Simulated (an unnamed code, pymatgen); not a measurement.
# Powder pattern of Ni3Ir

Space group Pm-3m (no. 221), a = 3.5662 Å.

| site | atom | x | y | z |
| --- | --- | --- | --- | --- |
| 1a | Ir | 0 | 0 | 0 |
| 3c | Ni | 1/2 | 1/2 | 0 |

A made-up structure: cell and coordinates come from a PBEsol relaxation of a made-up starting structure.

Give the powder pattern for neutrons of λ = 2.0775 Å (absorption by Ir left out), 2θ from 10° to 150° (lines of intensity 0.1 or more; isotropic B of 0.72 Å² (Ir) and 1.44 Å² (Ni)).

| 2θ (°) | d (Å) | I | hkl |
| --- | --- | --- | --- |
| 60.597 | 2.0590 | 100.0 | 111 |
| 71.260 | 1.7831 | 56.9 | 200 |
| 81.281 | 1.5949 | 0.1 | 210 |
| 91.036 | 1.4559 | 0.1 | 211 |
| 110.944 | 1.2609 | 67.1 | 220 |
| 121.812 | 1.1887 | 0.3 | 221, 300 |
| 134.172 | 1.1277 | 0.3 | 310 |

The strongest lines are 111 at 60.60°, 220 at 110.94° and 200 at 71.26°. Calculated with pymatgen: kinematic powder neutron diffraction, constant wavelength, bound coherent scattering lengths of natural elements, Lorentz factor 1/(sin² θ cos θ), nuclear scattering alone.

Intensity goes as |F|² × multiplicity × Lorentz factor, with F = Σ b exp(−B s²) × Σ exp 2πi(hx + ky + lz) over the elements, s = sin θ/λ (b in fm):

| hkl | s (Å⁻¹) | Ir: b·T × phase sum | Ni: b·T × phase sum | abs F | m | L | I |
| --- | --- | --- | --- | --- | --- | --- | --- |
| 111 | 0.243 | 10.16 × (1.00) | 9.46 × (3.00) | 38.5 | 8 | 4.6 | 100.0 |
| 211 | 0.343 | 9.74 × (1.00) | 8.69 × (-1.00) | 1.0 | 24 | 2.8 | 0.1 |
| 210 | 0.313 | 9.88 × (1.00) | 8.94 × (-1.00) | 0.9 | 24 | 3.1 | 0.1 |

For 111, |F| is 100 % of what all atoms in phase would give; for 210 it is 3 %.

Measured cost of the runs behind these results (Ni3Ir), all on 4 threads of Arm Neoverse V1, shared host:

| program | run | level | atoms | k-mesh | cutoff | wall time |
| --- | --- | --- | --- | --- | --- | --- |
| pymatgen | neutron powder pattern | – | – | – | – | 1.7 s |
| unnamed code | cell relaxation | PBEsol, spin-polarised | 4 | 8×8×8 | 420 eV | 21 s |

[A formula made up here can match a known compound.]
